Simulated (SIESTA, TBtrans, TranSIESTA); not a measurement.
**Transport through Sb chain with CO on top of one atom**

How does Sb chain with CO on top of one atom carry current as the voltage rises? The current runs along the third cell vector; the first and last atoms are layers of the leads.

Main program and level: SIESTA 5.4.2, TranSIESTA 5.4.2 and TBtrans 5.4.2; PBE, numerical atomic orbitals (SZP), PseudoDojo norm-conserving files converted to PSML; Green functions with half-infinite leads, in the first sound run; inputs show where later runs differ.

## 1. The starting structure

The cell holds 13 atoms: 11 Sb, 1 C and 1 O. Cell: a = 9.000 Å, b = 9.000 Å, c = 30.250 Å, α = 90.0°, β = 90.0°, γ = 90.0°. Regions: left electrode layer, 3 atoms (3 Sb); scattering region, 7 atoms (5 Sb, 1 C and 1 O); right electrode layer, 3 atoms (3 Sb). Vacuum lies along a and b. The structure's axis is c.

Coordinates:

```xyz
13
Lattice="9.0000 0.0000 0.0000 0.0000 9.0000 0.0000 0.0000 0.0000 30.2500" Properties=species:S:1:pos:R:3
Sb    4.5000    4.5000    1.3750
Sb    4.5000    4.5000    4.1250
Sb    4.5000    4.5000    6.8750
Sb    4.5000    4.5000    9.6250
Sb    4.5000    4.5000   12.3750
Sb    4.5000    4.5000   15.1250
C     6.3700    4.5000   15.1250
O     7.5300    4.5000   15.1250
Sb    4.5000    4.5000   17.8750
Sb    4.5000    4.5000   20.6250
Sb    4.5000    4.5000   23.3750
Sb    4.5000    4.5000   26.1250
Sb    4.5000    4.5000   28.8750
```

## 2. The electrode

First the electrode alone: a periodic run of one principal layer, saved for the self-energies. Its Fermi level is the reference for all that follows.

Contents of ELEC.fdf:

```
SystemLabel ELEC
NumberOfAtoms 3
NumberOfSpecies 3
%block ChemicalSpeciesLabel
  1 51 Sb
  2 6 C
  3 8 O
%endblock ChemicalSpeciesLabel
LatticeConstant 1.0 Ang
%block LatticeVectors
  9.000000 0.000000 0.000000
  0.000000 9.000000 0.000000
  0.000000 0.000000 8.250000
%endblock LatticeVectors
AtomicCoordinatesFormat Ang
%block AtomicCoordinatesAndAtomicSpecies
  4.500000 4.500000 1.375000 1
  4.500000 4.500000 4.125000 1
  4.500000 4.500000 6.875000 1
%endblock AtomicCoordinatesAndAtomicSpecies
XC.Functional GGA
XC.Authors PBE
PAO.BasisSize SZP
PAO.EnergyShift 0.01 Ry
PAO.SplitNorm 0.15
Mesh.Cutoff 300 Ry
ElectronicTemperature 300 K
Spin non-polarized
MaxSCFIterations 200
SCF.MustConverge true
SCF.DM.Tolerance 0.0001
SCF.H.Tolerance 0.001 eV
SCF.Mixer.Method Pulay
SCF.Mixer.Weight 0.1
SCF.Mixer.History 10
WriteMullikenPop 1
%block kgrid.MonkhorstPack
  1 0 0 0.0
  0 1 0 0.0
  0 0 38 0.0
%endblock kgrid.MonkhorstPack
Diag.ParallelOverK true
TS.HS.Save true
TS.DE.Save true
```

On the command line:

```console
$ OMP_NUM_THREADS=1 mpirun -n 2 siesta ELEC.fdf > main.lead.out
```

Output:

```text
[set-up: chosen lines alone; mixer, timer, moment and ruler lines and repeats of a warning are left out throughout]
                           *  WELCOME TO SIESTA  *
reinit: Reading from file ELEC.fdf
reinit: System Label: ELEC
Semicore shell(s) with 10 electrons included in the valence for Sb
%block PAO.Basis                 # Define Basis set
# WARNING: This information might be incomplete!
Sb                    4                    # Species label, number of l-shells
 n=5   0   1                         # n, l, Nzeta
   5.307
   1.000
 n=5   1   1                         # n, l, Nzeta
   6.817
   1.000
 n=4   2   1                         # n, l, Nzeta
   3.101
   1.000
 n=5   2   1                         # n, l, Nzeta
   6.817
   1.000
C                     2                    # Species label, number of l-shells
 n=2   0   1                         # n, l, Nzeta
   4.484
   1.000
 n=2   1   1 P   1                   # n, l, Nzeta, Polarization, NzetaPol
   5.436
   1.000
O                     2                    # Species label, number of l-shells
 n=2   0   1                         # n, l, Nzeta
   3.532
   1.000
 n=2   1   1 P   1                   # n, l, Nzeta, Polarization, NzetaPol
   4.300
   1.000
%endblock PAO.Basis
siesta: System type = chain
initatomlists: Number of atoms, orbitals, and projectors:      3    42    54
redata: Spin configuration                          = none
redata: Mesh Cutoff                                 =   300.0000 Ry
redata: Max. number of SCF Iter                     =      200
Total number of electrons:    45.000000
siesta: k-grid: Number of k-points = 20
Attempting to read DM from file... Failed...
InitMesh: MESH = 96 x 96 x 90 = 829440
InitMesh: Mesh cutoff (required, used) =   300.000   314.456 Ry
[...]
iscf     Eharris(eV)        E_KS(eV)     FreeEng(eV)     dDmax    Ef(eV) dHmax(eV)
   scf:    1    -7419.547633    -7416.701407    -7416.707752  0.526118 -3.653417  3.208942
   scf:    2    -7416.774154    -7416.738049    -7416.744844  0.009125 -3.755598  2.809053
   scf:    3    -7416.929237    -7416.841801    -7416.848545  0.051508 -4.438125  0.115948
   scf:    4    -7416.841433    -7416.841658    -7416.848516  0.004012 -4.481817  0.057225
   scf:    5    -7416.842155    -7416.841925    -7416.848678  0.002308 -4.468677  0.010601
   scf:    6    -7416.841910    -7416.841918    -7416.848677  0.000121 -4.469913  0.014926
   scf:    7    -7416.841934    -7416.841926    -7416.848680  0.000242 -4.467258  0.000903
mix: Pulay -- inversion failed, > SVD [rank/size] 3 / 6
   scf:    8    -7416.841923    -7416.841925    -7416.848680  0.000025 -4.467517  0.000108
SCF Convergence by DM+H criterion
max |DM_out - DM_in|         :     0.0000254228
max |H_out - H_in|      (eV) :     0.0001081512
SCF cycle converged after 8 iterations
[...]
siesta: E_KS(eV) =            -7416.8419
[...]
Max    0.000000    constrained
[...]
siesta: Final energy (eV):
siesta:  Band Struct. =   -1127.507739
siesta:       Kinetic =    4343.978827
siesta:       Hartree =    4796.129968
siesta:         Edftu =       0.000000
siesta:       Eso     =       0.000000
siesta:    Ext. field =       0.000000
siesta:         Exch. =   -1748.098252
siesta:         Corr. =    -104.318459
siesta:     Bulk bias =       0.000000
siesta:   Exch.-corr. =   -1852.416711
siesta:  Ion-electron =  -13936.590857
siesta:       Ion-ion =    -767.943151
siesta:       Ekinion =       0.000000
siesta: D3 dispersion =       0.000000
siesta:         Total =   -7416.841925
siesta:         Fermi =      -4.467517
[...]
WARNING: BASIS_ENTHALPY and BASIS_HARRIS_ENTHALPY files are deprecated. They will be removed in future releases.
[...]
Mulliken Atomic Populations:
Atom #   charge [q] valence [e]  Species
     1     0.000000   15.000000  Sb
     2    -0.000000   15.000000  Sb
     3     0.000000   15.000000  Sb
--------------------
 Total     0.000000
[...]
Job completed
Job completed
```

Elapsed: 5.8 s, on 2 MPI ranks of Arm Neoverse V1, shared host; peak memory 0.44 GiB.

Numbers from this step:

```yaml
free_energy: -7416.8487 eV
fermi_energy: -4.468 eV
orbitals: 42
largest_coupling_past_the_next_principal_layer: 0 eV
```

SIESTA lists orbital radii in bohr. The longest on the lead's atoms, 6.82 bohr, is 3.61 Å, so two such orbitals overlap up to 7.21 Å; the nearest atoms of layers two apart are 11.00 Å apart. The projectors of the pseudopotentials let the Hamiltonian reach a little farther than the overlap.

The open system couples each principal layer to its neighbours alone. The stored Hamiltonian has no element past the next layer.

## 3. Self-consistent junction, 0 V, case first run

This step: PBE, numerical atomic orbitals (SZP), PseudoDojo norm-conserving files converted to PSML; open system by non-equilibrium Green functions (TranSIESTA 5.4.2).

Now the junction itself. A periodic cycle gives a start, then the density is found from Green functions with open boundaries, summed on a complex contour that starts below the deepest valence shell.

Contents of DEV.fdf:

```
SystemLabel DEV
NumberOfAtoms 13
NumberOfSpecies 3
%block ChemicalSpeciesLabel
  1 51 Sb
  2 6 C
  3 8 O
%endblock ChemicalSpeciesLabel
LatticeConstant 1.0 Ang
%block LatticeVectors
  9.000000 0.000000 0.000000
  0.000000 9.000000 0.000000
  0.000000 0.000000 30.250000
%endblock LatticeVectors
AtomicCoordinatesFormat Ang
%block AtomicCoordinatesAndAtomicSpecies
  4.500000 4.500000 1.375000 1
  4.500000 4.500000 4.125000 1
  4.500000 4.500000 6.875000 1
  4.500000 4.500000 9.625000 1
  4.500000 4.500000 12.375000 1
  4.500000 4.500000 15.125000 1
  6.370000 4.500000 15.125000 2
  7.530000 4.500000 15.125000 3
  4.500000 4.500000 17.875000 1
  4.500000 4.500000 20.625000 1
  4.500000 4.500000 23.375000 1
  4.500000 4.500000 26.125000 1
  4.500000 4.500000 28.875000 1
%endblock AtomicCoordinatesAndAtomicSpecies
XC.Functional GGA
XC.Authors PBE
PAO.BasisSize SZP
PAO.EnergyShift 0.01 Ry
PAO.SplitNorm 0.15
Mesh.Cutoff 300 Ry
ElectronicTemperature 300 K
Spin non-polarized
MaxSCFIterations 200
SCF.MustConverge true
SCF.DM.Tolerance 0.002
SCF.H.Tolerance 0.03 eV
TS.SCF.DM.Tolerance 0.0001
TS.SCF.H.Tolerance 2.205e-04 Ry
SCF.Mixer.Method Pulay
SCF.Mixer.Weight 0.1
SCF.Mixer.History 10
WriteMullikenPop 1
%block kgrid.MonkhorstPack
  1 0 0 0.0
  0 1 0 0.0
  0 0 5 0.0
%endblock kgrid.MonkhorstPack
%block TS.Elecs
  Left
  Right
%endblock TS.Elecs
%block TS.Elec.Left
  HS ELEC.TSHS
  DM-init bulk
  chemical-potential Left
  semi-inf-direction -A3
  electrode-position 1
  bulk true
  Eta 0.0001 eV
  Out-of-core true
  tbt.Out-of-core false
%endblock TS.Elec.Left
%block TS.Elec.Right
  HS ELEC.TSHS
  DM-init bulk
  chemical-potential Right
  semi-inf-direction +A3
  electrode-position end -1
  bulk true
  Eta 0.0001 eV
  Out-of-core true
  tbt.Out-of-core false
%endblock TS.Elec.Right
%block TS.ChemPots
  Left
  Right
%endblock TS.ChemPots
%block TS.ChemPot.Left
  mu V/2
  contour.eq
    begin
      C-Left
      T-Left
    end
%endblock TS.ChemPot.Left
%block TS.Contour.C-Left
  part circle
  from -50.0 eV + V/2 to -10 kT + V/2
  points 25
  method g-legendre
%endblock TS.Contour.C-Left
%block TS.Contour.T-Left
  part tail
  from prev to inf
  points 10
  method g-fermi
%endblock TS.Contour.T-Left
%block TS.ChemPot.Right
  mu -V/2
  contour.eq
    begin
      C-Right
      T-Right
    end
%endblock TS.ChemPot.Right
%block TS.Contour.C-Right
  part circle
  from -50.0 eV - V/2 to -10 kT - V/2
  points 25
  method g-legendre
%endblock TS.Contour.C-Right
%block TS.Contour.T-Right
  part tail
  from prev to inf
  points 10
  method g-fermi
%endblock TS.Contour.T-Right
TS.Elecs.Neglect.Principal true
TS.Contours.Eq.Pole 2.5 eV
%block TS.Contours.nEq
  neq
%endblock TS.Contours.nEq
%block TS.Contour.nEq.neq
  part line
  from -|V|/2 - 5 kT to |V|/2 + 5 kT
  delta 0.02 eV
  method mid-rule
%endblock TS.Contour.nEq.neq
SaveElectrostaticPotential true
DM.UseSaveDM true
SolutionMethod transiesta
TS.Voltage 0 eV
TS.SCF.dQ.Converge false
TS.Contours.nEq.Eta 0.005 eV
```

On the command line:

```console
$ OMP_NUM_THREADS=1 mpirun -n 2 siesta DEV.fdf > main.scf0.out
```

Output:

```text
[set-up: chosen lines alone; mixer, timer, moment and ruler lines and repeats of a warning are left out throughout]
                           *  WELCOME TO SIESTA  *
reinit: Reading from file DEV.fdf
reinit: System Label: DEV
Semicore shell(s) with 10 electrons included in the valence for Sb
# WARNING: This information might be incomplete!
siesta: System type = chain
initatomlists: Number of atoms, orbitals, and projectors:     13   172   219
redata: Spin configuration                          = none
redata: Mesh Cutoff                                 =   300.0000 Ry
redata: Max. number of SCF Iter                     =      200
Total number of electrons:   175.000000
siesta: k-grid: Number of k-points = 3
ts: Voltage                                         =    0.0000 Volts
ts: Electronic temperature                          =  300.000000 K
ts: Solution method                                 =    BTD
ts:           >> Electrodes <<
ts: >> Left
ts:   Semi-infinite direction for electrode         = negative wrt. E3
ts:   Chemical shift                                =    0.000000 eV
ts:   Electronic temperature                        =  300.000000 K
ts:   Bulk H, S in electrode region                 =    T
ts: >> Right
ts:   Semi-infinite direction for electrode         = positive wrt. E3
ts:   Chemical shift                                =    0.000000 eV
ts:   Electronic temperature                        =  300.000000 K
ts:   Bulk H, S in electrode region                 =    T
ts:            >> Residual contour <<
ts:    Number of poles                              =   16
ts:          >> Equilibrium contour <<
 Left principal cell is perfect!
 Right principal cell is perfect!
Attempting to read DM, EDM from TSDE file... Failed...
Attempting to read DM from file... Failed...
transiesta: Initialization run using siesta
InitMesh: MESH = 96 x 96 x 320 = 2949120
InitMesh: Mesh cutoff (required, used) =   300.000   309.280 Ry
[...]
iscf     Eharris(eV)        E_KS(eV)     FreeEng(eV)     dDmax    Ef(eV) dHmax(eV)
   scf:    1   -27807.875618   -27802.168844   -27802.190177  0.910190 -3.679674  6.897843
   scf:    2   -27802.783628   -27802.693287   -27802.713602  0.052698 -3.829986  3.073665
   scf:    3   -27802.316179   -27802.830684   -27802.850290  0.054398 -3.833325  6.051730
   scf:    4   -27803.381475   -27803.198360   -27803.218637  0.065756 -4.073377  3.180873
   scf:    5   -27803.505597   -27803.408702   -27803.435910  0.028898 -4.379923  0.895621
   scf:    6   -27803.441524   -27803.431361   -27803.461452  0.016011 -4.514791  0.559519
   scf:    7   -27803.433425   -27803.441599   -27803.471310  0.020211 -4.535843  0.308941
   scf:    8   -27803.445674   -27803.444178   -27803.473989  0.004790 -4.529144  0.117640
   scf:    9   -27803.444511   -27803.444589   -27803.474715  0.004134 -4.532269  0.026263
   scf:   10   -27803.444771   -27803.444768   -27803.474737  0.002613 -4.531903  0.033878
   scf:   11   -27803.444552   -27803.444702   -27803.474840  0.002170 -4.534322  0.014833
   scf:   12   -27803.444640   -27803.444687   -27803.474874  0.000914 -4.535159  0.002285
SCF Convergence by DM+H criterion
max |DM_out - DM_in|         :     0.0009142643
max |H_out - H_in|      (eV) :     0.0022848575
SCF cycle converged after 12 iterations
[...]
*  WELCOME TO TRANSIESTA  *
[...]
transiesta: Initializing bulk DM in electrodes.
[...]
transiesta: Charge distribution, target =    175.00000
Total charge                  [Q]  :    174.98696
Device                        [D]  :     84.10962
Left                          [E1] :    44.12637
Left                 / device [C1] :     0.87549
Right                         [E2] :    44.12637
Right                / device [C2] :     0.87549
Other                         [O]  :      0.87363
Excess charge                [dQ]  : -1.30354E-02
ts-q:         D        E1        C1        E2        C2         dQ
ts-q:    84.034    44.126     0.850    44.126     0.850 -0.139E+00
[...]
iscf     Eharris(eV)        E_KS(eV)     FreeEng(eV)     dDmax    Ef(eV) dHmax(eV)
ts-scf:    1   -33319.234275   -33320.082235   -33320.082235  0.037284 -4.535159  0.595441
ts-q:    84.256    44.126     0.865    44.126     0.865  0.113E+00
ts-scf:    2   -33322.514335   -33321.362564   -33321.362564  0.029878 -4.535159  0.962256
ts-q:    84.126    44.126     0.860    44.126     0.860 -0.284E-01
ts-scf:    3   -33320.013037   -33320.710041   -33320.710041  0.017841 -4.535159  0.111147
ts-q:    84.129    44.126     0.863    44.126     0.863 -0.195E-01
ts-scf:    4   -33320.859940   -33320.784621   -33320.784621  0.002907 -4.535159  0.061279
ts-q:    84.120    44.126     0.866    44.126     0.866 -0.216E-01
ts-scf:    5   -33320.840562   -33320.812815   -33320.812815  0.003182 -4.535159  0.026956
ts-q:    84.122    44.126     0.867    44.126     0.867 -0.183E-01
ts-scf:    6   -33320.860297   -33320.836391   -33320.836391  0.001169 -4.535159  0.020118
ts-q:    84.121    44.126     0.867    44.126     0.867 -0.200E-01
ts-scf:    7   -33320.794066   -33320.815330   -33320.815330  0.001208 -4.535159  0.007892
ts-q:    84.124    44.126     0.867    44.126     0.867 -0.168E-01
ts-scf:    8   -33320.848108   -33320.831558   -33320.831558  0.000423 -4.535159  0.011773
ts-q:    84.123    44.126     0.867    44.126     0.867 -0.170E-01
ts-scf:    9   -33320.830960   -33320.831269   -33320.831269  0.000179 -4.535159  0.010302
ts-q:    84.121    44.126     0.867    44.126     0.867 -0.193E-01
ts-scf:   10   -33320.808549   -33320.820041   -33320.820041  0.000260 -4.535159  0.003179
ts-q:    84.122    44.126     0.867    44.126     0.867 -0.190E-01
ts-scf:   11   -33320.823987   -33320.821993   -33320.821993  0.000054 -4.535159  0.000787
SCF Convergence by DM+H criterion
max |DM_out - DM_in|         :     0.0000542925
max |H_out - H_in|      (eV) :     0.0007867702
     Q(TS) - Q(dev)          :    -0.0189517559
SCF cycle converged after 11 iterations
[...]
siesta: E_KS(eV) =           -27803.4363
[...]
Max    7.536016    constrained
[...]
Max    7.536016    constrained
[...]
transiesta: Charge distribution, target =    175.00000
Total charge                  [Q]  :    174.98105
Device                        [D]  :     84.12158
Left                          [E1] :    44.12637
Left                 / device [C1] :     0.86655
Right                         [E2] :    44.12637
Right                / device [C2] :     0.86655
Other                         [O]  :      0.87363
Excess charge                [dQ]  : -1.89518E-02
[...]
siesta: Final energy (eV):
siesta:  Band Struct. =   -4316.740786
siesta:       Kinetic =   16327.734713
siesta:       Hartree =   18518.017494
siesta:         Edftu =       0.000000
siesta:       Eso     =       0.000000
siesta:    Ext. field =       0.000000
siesta:         Exch. =   -6567.358389
siesta:         Corr. =    -394.576842
siesta:     Bulk bias =       0.000000
siesta:   Exch.-corr. =   -6961.935231
siesta:  Ion-electron =  -53359.651555
siesta:       Ion-ion =   -2327.601730
siesta:       Ekinion =       0.000000
siesta: D3 dispersion =       0.000000
siesta:         Total =  -27803.436309
ts:         E-dN  =       0.000000
ts:     Band Stru =   -2063.788680
ts:       Kinetic =    7644.809858
ts:      Ion-elec =  -50194.112384
ts:         Total =  -33320.821993
siesta:         Fermi =      -4.535159
siesta: Atomic forces (eV/Ang):
siesta:      1   -0.000024   -0.000000    0.003890
siesta:      2   -0.001320   -0.000000    0.017817
siesta:      3    0.016254    0.000000   -0.132588
siesta:      4   -0.008963   -0.000000    0.482538
siesta:      5    0.071692   -0.000000   -1.873058
siesta:      6   -6.158420   -0.000000   -0.000000
siesta:      7   -1.534457    0.000000   -0.000000
siesta:      8    7.536016   -0.000000   -0.000000
siesta:      9    0.071692    0.000000    1.873057
siesta:     10   -0.008963   -0.000000   -0.482538
siesta:     11    0.016254   -0.000000    0.132588
siesta:     12   -0.001320   -0.000000   -0.017816
siesta:     13   -0.000024    0.000000   -0.003890
siesta: ----------------------------------------
siesta:    Tot   -0.001581   -0.000000   -0.000000
[...]
WARNING: BASIS_ENTHALPY and BASIS_HARRIS_ENTHALPY files are deprecated. They will be removed in future releases.
[...]
Mulliken Atomic Populations:
Atom #   charge [q] valence [e]  Species
     1     0.000000   15.000000  Sb
     2     0.000015   14.999985  Sb
     3     0.003525   14.996475  Sb
     4    -0.000107   15.000107  Sb
     5     0.020549   14.979451  Sb
     6     0.357101   14.642899  Sb
     7    -0.120184    4.120184  C
     8    -0.265929    6.265929  O
     9     0.020549   14.979451  Sb
    10    -0.000108   15.000108  Sb
    11     0.003525   14.996475  Sb
    12     0.000015   14.999985  Sb
    13     0.000000   15.000000  Sb
--------------------
 Total     0.018952
[...]
dhscf: Vacuum level (max, mean) =    0.056207    0.004372 eV
[...]
Job completed
Job completed
```

Wall time 36 s (2 MPI ranks); peak memory 0.76 GiB.

This step gave:

- orbitals: 172
- excess charge of the open region: -0.019 e

The open region is not held to a fixed charge; it ends 0.019 electron under neutrality, which is small. The largest force on an atom between the electrode layers and over 3 Å from them is 7.5 eV/Å, so this geometry lies far from its minimum at this level.

(Continued in part 2 of 4.)

[Logs are printed without paths, hosts, clocks, repeated set-up lines and the standing remarks that a program may print on its own settings, such as how far it seeks lower states.]

[Hosts, paths, dates, database ids (printed as entryN), source tags and the programs' standing remarks are cut or masked in the printed files.]

[The hand estimate by Mott's formula is printed only where it lies within 25 % of the full integral.]
